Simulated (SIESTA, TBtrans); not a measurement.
# Transport through 21 atomic layers of GaAs(001), As-terminated, between Ag(100) leads (relaxed at zero bias, lead layers held), part 2 of 3

A study of how the conductance of 21 atomic layers of GaAs(001), As-terminated, between Ag(100) leads (relaxed at zero bias, lead layers held) changes with the level of theory. The current runs along the third cell vector; the first and last atoms are layers of the leads.

SIESTA 5.4.2 and TBtrans 5.4.2; PBE, numerical atomic orbitals (DZP), PseudoDojo norm-conserving files converted to PSML; other levels are named step by step (the session's first sound run).

So far. Step 2 (Relaxation with the leads held): The path lists 4 of the run's 5 geometries; the energy of the last one is missing from the table. From the first geometry to the last the energy changes by -0.157 eV. Step 3 (The electrode): SIESTA lists orbital radii in bohr. The longest on the lead's atoms, 6.90 bohr, is 3.65 Å, so two such orbitals overlap up to 7.30 Å; the nearest atoms of layers two apart are 10.58 Å apart.

### Step 4. The junction at zero bias, case PBE, DZP, periodic

This step: PBE, numerical atomic orbitals (DZP), PseudoDojo norm-conserving files converted to PSML; periodic run of the junction (SIESTA 5.4.2).

System of this step: 21 atomic layers of GaAs(001), As-terminated, between Ag(100) leads as built, then relaxed. The cell holds 47 atoms: 26 Ag, 11 As and 10 Ga. Its edges and angles: a = 4.150 Å, b = 4.150 Å, c = 56.632 Å, α = 90.0°, β = 90.0°, γ = 90.0°. Regions: left electrode layer, 8 atoms (8 Ag); scattering region, 31 atoms (10 Ag, 11 As and 10 Ga); right electrode layer, 8 atoms (8 Ag). The structure's axis is c.

The junction runs as a periodic cell, and its Hamiltonian is saved for the transmission.

File DEV.fdf:

```
SystemLabel DEV
NumberOfAtoms 47
NumberOfSpecies 3
%block ChemicalSpeciesLabel
  1 47 Ag
  2 33 As
  3 31 Ga
%endblock ChemicalSpeciesLabel
LatticeConstant 1.0 Ang
%block LatticeVectors
  4.150000 0.000000 0.000000
  0.000000 4.150000 0.000000
  0.000000 0.000000 56.631819
%endblock LatticeVectors
AtomicCoordinatesFormat Ang
%block AtomicCoordinatesAndAtomicSpecies
  0.000000 0.000000 1.037500 1
  2.075000 2.075000 1.037500 1
  2.075000 0.000000 3.112500 1
  0.000000 2.075000 3.112500 1
  0.000000 0.000000 5.187500 1
  2.075000 2.075000 5.187500 1
  2.075000 0.000000 7.262500 1
  0.000000 2.075000 7.262500 1
  -0.000000 0.000000 9.316346 1
  2.075000 2.075000 9.307725 1
  2.075000 0.000000 11.261435 1
  0.000000 2.075000 11.502801 1
  0.000000 0.000000 13.204476 2
  2.075000 -0.000000 14.639157 3
  2.075000 2.075000 16.028198 2
  -0.000000 2.075000 17.421599 3
  0.000000 0.000000 18.819744 2
  2.075000 0.000000 20.227352 3
  2.075000 2.075000 21.632502 2
  0.000000 2.075000 23.044052 3
  -0.000000 -0.000000 24.453302 2
  2.075000 -0.000000 25.867764 3
  2.075000 2.075000 27.281630 2
  0.000000 2.075000 28.692368 3
  -0.000000 -0.000000 30.104073 2
  2.075000 0.000000 31.510799 3
  2.075000 2.075000 32.919505 2
  -0.000000 2.075000 34.325231 3
  -0.000000 -0.000000 35.733461 2
  2.075000 -0.000000 37.135018 3
  2.075000 2.075000 38.529751 2
  0.000000 2.075000 39.920176 3
  -0.000000 -0.000000 41.354863 2
  2.075000 0.000000 43.053939 1
  0.000000 2.075000 43.293103 1
  0.000000 -0.000000 45.239738 1
  2.075000 2.075000 45.248707 1
  2.075000 -0.000000 47.305056 1
  -0.000000 2.075000 47.309814 1
  0.000000 0.000000 49.369319 1
  2.075000 2.075000 49.369319 1
  2.075000 0.000000 51.444319 1
  0.000000 2.075000 51.444319 1
  0.000000 0.000000 53.519319 1
  2.075000 2.075000 53.519319 1
  2.075000 0.000000 55.594319 1
  0.000000 2.075000 55.594319 1
%endblock AtomicCoordinatesAndAtomicSpecies
XC.Functional GGA
XC.Authors PBE
PAO.BasisSize DZP
PAO.EnergyShift 0.01 Ry
PAO.SplitNorm 0.15
Mesh.Cutoff 300 Ry
ElectronicTemperature 300 K
Spin non-polarized
MaxSCFIterations 200
SCF.MustConverge true
SCF.DM.Tolerance 0.0001
SCF.H.Tolerance 0.001 eV
SCF.Mixer.Method Pulay
SCF.Mixer.Weight 0.05
SCF.Mixer.History 10
WriteMullikenPop 1
%block kgrid.MonkhorstPack
  6 0 0 0.0
  0 6 0 0.0
  0 0 2 0.0
%endblock kgrid.MonkhorstPack
%block TS.Elecs
  Left
  Right
%endblock TS.Elecs
%block TS.Elec.Left
  HS ELEC.TSHS
  DM-init bulk
  chemical-potential Left
  semi-inf-direction -A3
  electrode-position 1
  bulk true
  Eta 0.0001 eV
  Out-of-core true
  tbt.Out-of-core false
%endblock TS.Elec.Left
%block TS.Elec.Right
  HS ELEC.TSHS
  DM-init bulk
  chemical-potential Right
  semi-inf-direction +A3
  electrode-position end -1
  bulk true
  Eta 0.0001 eV
  Out-of-core true
  tbt.Out-of-core false
%endblock TS.Elec.Right
%block TS.ChemPots
  Left
  Right
%endblock TS.ChemPots
%block TS.ChemPot.Left
  mu V/2
  contour.eq
    begin
      C-Left
      T-Left
    end
%endblock TS.ChemPot.Left
%block TS.Contour.C-Left
  part circle
  from -110.0 eV + V/2 to -10 kT + V/2
  points 40
  method g-legendre
%endblock TS.Contour.C-Left
%block TS.Contour.T-Left
  part tail
  from prev to inf
  points 10
  method g-fermi
%endblock TS.Contour.T-Left
%block TS.ChemPot.Right
  mu -V/2
  contour.eq
    begin
      C-Right
      T-Right
    end
%endblock TS.ChemPot.Right
%block TS.Contour.C-Right
  part circle
  from -110.0 eV - V/2 to -10 kT - V/2
  points 40
  method g-legendre
%endblock TS.Contour.C-Right
%block TS.Contour.T-Right
  part tail
  from prev to inf
  points 10
  method g-fermi
%endblock TS.Contour.T-Right
TS.Elecs.Neglect.Principal true
TS.Contours.Eq.Pole 2.5 eV
%block TS.Contours.nEq
  neq
%endblock TS.Contours.nEq
%block TS.Contour.nEq.neq
  part line
  from -|V|/2 - 5 kT to |V|/2 + 5 kT
  delta 0.02 eV
  method mid-rule
%endblock TS.Contour.nEq.neq
Diag.ParallelOverK true
SaveElectrostaticPotential true
DM.UseSaveDM true
SolutionMethod diagon
TS.HS.Save true
```

On the command line:

```sh
$ OMP_NUM_THREADS=1 mpirun -n 4 siesta DEV.fdf > periodic.scf0.out
```

Output:

```text
[set-up: chosen lines alone; mixer, timer, moment and ruler lines and repeats of a warning are left out throughout]
                           *  WELCOME TO SIESTA  *
reinit: Reading from file DEV.fdf
reinit: System Label: DEV
Semicore shell(s) with  8 electrons included in the valence for Ag
Semicore shell(s) with 10 electrons included in the valence for As
Semicore shell(s) with 10 electrons included in the valence for Ga
# WARNING: This information might be incomplete!
siesta: System type = bulk
initatomlists: Number of atoms, orbitals, and projectors:     47   872   846
redata: Spin configuration                          = none
redata: Mesh Cutoff                                 =   300.0000 Ry
redata: Max. number of SCF Iter                     =      200
Total number of electrons:   789.000000
siesta: k-grid: Number of k-points = 46
Attempting to read DM from file... Failed...
InitMesh: MESH = 48 x 48 x 600 = 1382400
InitMesh: Mesh cutoff (required, used) =   300.000   310.230 Ry
[...]
iscf     Eharris(eV)        E_KS(eV)     FreeEng(eV)     dDmax    Ef(eV) dHmax(eV)
   scf:    1  -150803.422530  -158399.334933  -158399.416777  1.289126 -1.415193464.846640
   scf:    2  1642017.071712   410333.064566   410333.037688 43.019888 -0.659411**********
   scf:    3  -162123.477922  -162093.458772  -162093.491689 43.191123 -1.950677 24.243282
   scf:    4  -162112.258068  -162109.392046  -162109.418948  0.138590 -2.047239 39.206426
   scf:    5  -162108.368601  -162116.661341  -162116.684199  0.060234 -2.103901 37.756534
   scf:    6  -162139.382632  -162133.563006  -162133.586620  0.060545 -2.147499 17.482578
   scf:    7  -162179.406354  -162158.187291  -162158.218398  0.196506 -2.345451 15.540202
   scf:    8  -162197.251116  -162182.958608  -162182.974442  0.351442 -2.673826  9.592319
   scf:    9  -162184.971888  -162184.099007  -162184.114434  0.041196 -2.726838  7.395327
   scf:   10  -162185.554125  -162185.162877  -162185.179235  0.056685 -2.849930  5.098897
   scf:   11  -162185.407529  -162185.290974  -162185.307183  0.005108 -2.860169  4.669236
   scf:   12  -162185.791923  -162185.604470  -162185.620057  0.014329 -2.921105  2.319328
   scf:   13  -162185.729749  -162185.696956  -162185.712338  0.013884 -2.970284  0.600755
   scf:   14  -162185.712203  -162185.705984  -162185.721292  0.004125 -2.979686  0.352053
   scf:   15  -162185.710312  -162185.709393  -162185.724646  0.003845 -2.993617  0.303843
   scf:   16  -162185.716089  -162185.713490  -162185.728683  0.005077 -2.996991  0.246747
   scf:   17  -162185.716082  -162185.715067  -162185.730284  0.004332 -2.998622  0.170189
   scf:   18  -162185.716126  -162185.715705  -162185.730892  0.001830 -3.000379  0.128761
   scf:   19  -162185.716571  -162185.716187  -162185.731362  0.003202 -3.005782  0.084766
   scf:   20  -162185.716474  -162185.716346  -162185.731510  0.001217 -3.007359  0.040391
   scf:   21  -162185.716564  -162185.716474  -162185.731624  0.001351 -3.009011  0.022065
   scf:   22  -162185.716510  -162185.716495  -162185.731644  0.000363 -3.009549  0.008394
   scf:   23  -162185.716508  -162185.716502  -162185.731649  0.000157 -3.009654  0.005492
   scf:   24  -162185.716528  -162185.716516  -162185.731658  0.000412 -3.009647  0.004642
   scf:   25  -162185.716523  -162185.716519  -162185.731660  0.000170 -3.009701  0.003392
   scf:   26  -162185.716529  -162185.716524  -162185.731663  0.000188 -3.009724  0.002330
   scf:   27  -162185.716531  -162185.716528  -162185.731665  0.000149 -3.009765  0.001634
   scf:   28  -162185.716536  -162185.716532  -162185.731667  0.000250 -3.009844  0.001143
   scf:   29  -162185.716535  -162185.716534  -162185.731667  0.000114 -3.009880  0.001071
   scf:   30  -162185.716536  -162185.716535  -162185.731667  0.000069 -3.009887  0.000505
SCF Convergence by DM+H criterion
max |DM_out - DM_in|         :     0.0000691866
max |H_out - H_in|      (eV) :     0.0005047788
SCF cycle converged after 30 iterations
[...]
siesta: E_KS(eV) =          -162185.7165
[...]
Max    0.175031    constrained
[...]
siesta: Final energy (eV):
siesta:  Band Struct. =  -22831.234573
siesta:       Kinetic =   77413.170352
siesta:       Hartree =  393580.281135
siesta:         Edftu =       0.000000
siesta:       Eso     =       0.000000
siesta:    Ext. field =       0.000000
siesta:         Exch. =  -27636.635932
siesta:         Corr. =   -1557.258982
siesta:     Bulk bias =       0.000000
siesta:   Exch.-corr. =  -29193.894914
siesta:  Ion-electron = -865217.301458
siesta:       Ion-ion =  261232.028350
siesta:       Ekinion =       0.000000
siesta: D3 dispersion =       0.000000
siesta:         Total = -162185.716535
siesta:         Fermi =      -3.009887
[...]
WARNING: BASIS_ENTHALPY and BASIS_HARRIS_ENTHALPY files are deprecated. They will be removed in future releases.
[...]
Job completed
Job completed
```

Run time: 17 min. Hardware: 4 MPI ranks of Arm Neoverse V2, shared host; peak memory 2 GiB.

This step gave:

| Quantity | Value |
| --- | --- |
| free energy | -162185.7317 eV |
| Fermi energy | -3.010 eV |
| orbitals | 872 |
| lead step | -0.01106 eV |

This run is periodic; the leads' self-energies come in only at the next step. Counted from each run's Fermi level, the end layer's on-site energies lie 0.011 eV from those of the bulk electrode, a small step on average.

### Step 5. Transmission at zero bias, case PBE, DZP, periodic

This step: PBE, numerical atomic orbitals (DZP), PseudoDojo norm-conserving files converted to PSML; Hamiltonian of the periodic cell between leads' self-energies (TBtrans 5.4.2).

T(E) comes from the Green function of the saved Hamiltonian with both leads attached, energy by energy.

File TBT.fdf:

```
TS.Voltage 0 eV
TBT.HS DEV.TSHS
%block TBT.k
  8 0 0 0.0
  0 8 0 0.0
  0 0 1 0.0
%endblock TBT.k
%block TBT.Contour.line
  from -1.02 eV to 1.02 eV
  delta 0.04 eV
  method mid-rule
%endblock TBT.Contour.line
TBT.T.Bulk true
TBT.DOS.Gf true
TBT.T.Eig 3
TBT.Elecs.Eta 0.0001 eV
%include DEV.fdf
```

On the command line:

```sh
$ OMP_NUM_THREADS=1 mpirun -n 4 tbtrans TBT.fdf > periodic.tbt0.out
```

Output:

```text
[set-up: chosen lines alone; mixer, timer, moment and ruler lines and repeats of a warning are left out throughout]
                           *  WELCOME TO TBtrans  *
reinit: Reading from file TBT.fdf
reinit: System Label: DEV
tbt: Number of transport k-points = 34
tbt: Electronic temperature (reference)             =  300.0000 K
tbt: No applied bias
tbt:           >> Electrodes <<
tbt: >> Left
tbt:   Chemical shift                               =    0.000000 eV
tbt:   Electronic temperature                       =  300.000000 K
tbt:   Electrode self-energy imaginary Eta          =  0.1000E-03 eV
tbt: >> Right
tbt:   Chemical shift                               =    0.000000 eV
tbt:   Electronic temperature                       =  300.000000 K
tbt:   Electrode self-energy imaginary Eta          =  0.1000E-03 eV
ts:              >> TBtrans contour <<
 Left principal cell is perfect!
 Right principal cell is perfect!
Region (31): [A]-device
  [ 9 -- 39 ]
  [ 1 -- 8 ]
  [ 9 -- 14 ]
  [ 40 -- 47 ]
  [ 33 -- 39 ]
Region (6): [TRI] device region
tbt: [memory] sum of electrode and sparse: 18.538 MB
tbt: Estimated file size of DEV.TBT.nc: 5.817 MB
[...]
Currents (ensure entire Fermi function window):
Left -> Right, V [V] / I [A]:  0.00000     V /  0.00000     A
Left -> Right, V [V] / P [W]:  0.00000     V /  0.00000     W
```

Run time: 2.6 min. Hardware: 4 MPI ranks; peak memory 0.31 GiB.

Numbers from this step:

| Property | Result |
| --- | --- |
| transmission at the Fermi level | 0.01622 |
| open channels of the lead | 1.828 |
| conductance | 0.01623 G₀ |
| conductance per area | 7.30e12 S/m² |
| thermopower | 2.675 μV/K |

One spin. Table of transmission by energy, zero at the Fermi level:

```csv
energy (eV),transmission
-1.000,0.134
-0.960,0.122
-0.880,0.101
-0.840,0.0533
-0.800,0.0273
-0.720,0.0421
-0.680,0.0609
-0.640,0.0720
-0.560,0.0664
-0.520,0.0313
-0.440,0.0127
-0.400,0.0124
-0.360,0.0131
-0.280,0.0236
-0.240,0.0257
-0.200,0.0206
-0.120,0.0170
-0.080,0.0167
-0.040,0.0165
0.000,0.0162
0.040,0.0160
0.080,0.0158
0.120,0.0157
0.200,0.0158
0.240,0.0161
0.280,0.0165
0.360,0.0178
0.400,0.0189
0.440,0.0202
0.520,0.0244
0.560,0.0278
0.640,0.0391
0.680,0.0485
0.720,0.0621
0.800,0.103
0.840,0.128
0.880,0.157
0.960,0.200
1.000,0.214
```

At the mean Fermi level; k in fractions of b1, b2. Transmission by k:

```csv
k1,k2,weight,t
-0.375,0,0.03125,0.004163
-0.25,0,0.03125,0.002545
-0.125,0,0.03125,0.003203
0,0,0.01562,0.9831
0.5,0,0.01562,0.006427
-0.375,0.125,0.03125,1.70e-6
-0.25,0.125,0.03125,4.28e-5
-0.125,0.125,0.03125,5.35e-4
0,0.125,0.03125,0.003235
0.125,0.125,0.03125,5.35e-4
0.25,0.125,0.03125,4.28e-5
0.375,0.125,0.03125,1.70e-6
0.5,0.125,0.03125,2.24e-7
-0.375,0.25,0.03125,1.66e-8
-0.25,0.25,0.03125,3.13e-9
-0.125,0.25,0.03125,4.10e-5
0,0.25,0.03125,0.002466
0.125,0.25,0.03125,4.10e-5
0.25,0.25,0.03125,3.13e-9
0.375,0.25,0.03125,1.66e-8
0.5,0.25,0.03125,1.06e-8
-0.375,0.375,0.03125,2.05e-7
-0.25,0.375,0.03125,1.68e-8
-0.125,0.375,0.03125,1.93e-6
0,0.375,0.03125,0.004207
0.125,0.375,0.03125,1.93e-6
0.25,0.375,0.03125,1.68e-8
0.375,0.375,0.03125,2.05e-7
0.5,0.375,0.03125,1.11e-7
-0.375,0.5,0.03125,1.08e-7
-0.25,0.5,0.03125,9.89e-9
-0.125,0.5,0.03125,2.13e-7
0,0.5,0.01562,0.00624
0.5,0.5,0.01562,1.47e-11
```

Mulliken DOS an atom, one spin over height of the atomic layer and energy from the Fermi level.

log10 of the mean of each cell in states/eV. Values, 12 rows by 16 columns:
```
-0.9 -1.0 -1.1 -1.3 -1.3 -1.3 -1.2 -1.2 -1.2 -1.3 -1.3 -1.3 -1.2 -1.0 -1.0 -0.9
-0.9 -1.0 -1.2 -1.4 -1.5 -1.5 -1.5 -1.6 -1.5 -1.5 -1.6 -1.5 -1.3 -1.1 -0.9 -0.8
-1.0 -1.0 -1.2 -1.6 -1.7 -1.9 -2.0 -2.0 -2.0 -1.9 -1.8 -1.6 -1.4 -1.0 -1.0 -0.9
-1.0 -1.1 -1.3 -1.7 -1.9 -2.1 -2.3 -2.3 -2.3 -2.2 -2.0 -1.7 -1.4 -1.1 -1.0 -0.9
-0.9 -1.0 -1.3 -1.7 -2.0 -2.2 -2.4 -2.5 -2.5 -2.3 -2.1 -1.8 -1.4 -1.1 -1.0 -0.9
-0.9 -0.5 -1.2 -1.6 -1.9 -2.2 -2.4 -2.6 -2.5 -2.3 -2.1 -1.7 -1.3 -0.6 -0.7 -0.9
-0.9 -0.6 -1.1 -1.5 -1.8 -2.1 -2.3 -2.4 -2.4 -2.2 -1.9 -1.6 -1.2 -0.7 -0.7 -0.9
-0.8 -0.6 -1.1 -1.4 -1.5 -1.7 -1.8 -1.9 -1.9 -1.8 -1.6 -1.4 -1.1 -0.7 -0.8 -0.8
-0.9 -0.9 -1.3 -1.6 -1.8 -1.9 -2.0 -2.0 -2.0 -2.0 -1.9 -1.6 -1.3 -1.0 -0.9 -0.9
-0.9 -0.7 -1.0 -0.6 -0.3 -0.1  0.1  0.2  0.2  0.2  0.2  0.1  0.0 -0.2 -0.5 -0.9
-0.9 -0.6 -1.0 -1.2 -1.3 -1.4 -1.4 -1.4 -1.4 -1.4 -1.4 -1.2 -1.0 -0.7 -0.8 -1.0
-0.9 -0.5 -0.9 -1.0 -1.1 -1.1 -1.1 -1.1 -1.1 -1.1 -1.1 -1.0 -0.9 -0.6 -0.7 -1.0
```
Columns: height of the atomic layer (Å) from 9.31 to 47.3 (not evenly spaced); rows upwards: energy from the Fermi level (eV) from -1 to 1.

One spin. Open channels of the lead against energy, zero at the Fermi level:

```csv
energy (eV),open channels of the lead
-1.000,1.52
-0.960,1.58
-0.880,1.58
-0.840,1.58
-0.800,1.58
-0.720,1.58
-0.680,1.58
-0.640,1.58
-0.560,1.76
-0.520,1.76
-0.440,1.76
-0.400,1.76
-0.360,1.89
-0.280,1.83
-0.240,1.83
-0.200,1.83
-0.120,1.83
-0.080,1.83
-0.040,1.83
0.000,1.83
0.040,1.83
0.080,1.83
0.120,1.83
0.200,1.83
0.240,1.95
0.280,1.95
0.360,1.95
0.400,1.95
0.440,1.95
0.520,1.95
0.560,1.83
0.640,1.83
0.680,1.83
0.720,1.83
0.800,2.01
0.840,2.01
0.880,2.01
0.960,1.77
1.000,1.77
```

Table of eigenchannel transmission by energy, zero at the Fermi level:

```csv
energy (eV),channel 1,channel 2
-1.000,0.133,8.2e-4
-0.920,0.0961,0.00285
-0.800,0.0261,0.00123
-0.720,0.0413,7.4e-4
-0.600,0.0580,4.1e-4
-0.520,0.0310,3.1e-4
-0.440,0.0125,2.5e-4
-0.320,0.0148,2.1e-4
-0.240,0.0255,2.0e-4
-0.160,0.0173,2.0e-4
-0.040,0.0162,2.2e-4
0.000,0.0160,2.3e-4
0.040,0.0157,2.5e-4
0.160,0.0153,3.3e-4
0.240,0.0156,4.4e-4
0.320,0.0165,6.2e-4
0.440,0.0190,0.00122
0.520,0.0222,0.00220
0.600,0.0280,0.00452
0.720,0.0448,0.0174
0.800,0.0678,0.0352
0.920,0.113,0.0700
1.000,0.154,0.0595
```

The conductance is 0.0162 G0. The largest eigenchannels at the Fermi level pass 0.016 and 2.3e-4 (means over the transverse mesh). The thermopower is positive, since T(E) falls through the Fermi level. A single transverse k-point gives 95 % of T at the Fermi level, so the value hangs on the mesh. By hand: With G0 = 2e²/h = 77.48 µS, G = 0.0162 × 77.48 µS = 1.26 µS, a resistance of 795 kΩ a cell. Mott's formula S = −(π²k²T/3e) d ln T/dE has the factor 7.33 µV/K × eV at 300 K; T(−0.05 eV) = 0.01651 and T(+0.05 eV) = 0.01594 give a slope of -0.355 per eV and S ≈ 2.60 µV/K, against 2.68 from the full integral. Per area that is a resistance of 0.137 Ω µm². The largest transmission lies at normal incidence, 0.98.

(Part 2 of 3 ends here.)

[Logs are printed without paths, hosts, clocks, repeated set-up lines and the standing remarks that a program may print on its own settings, such as how far it seeks lower states.]

[Hosts, paths, dates, database ids (printed as entryN), source tags and the programs' standing remarks are cut or masked in the printed files.]

[The hand estimate by Mott's formula is printed only where it lies within 25 % of the full integral.]
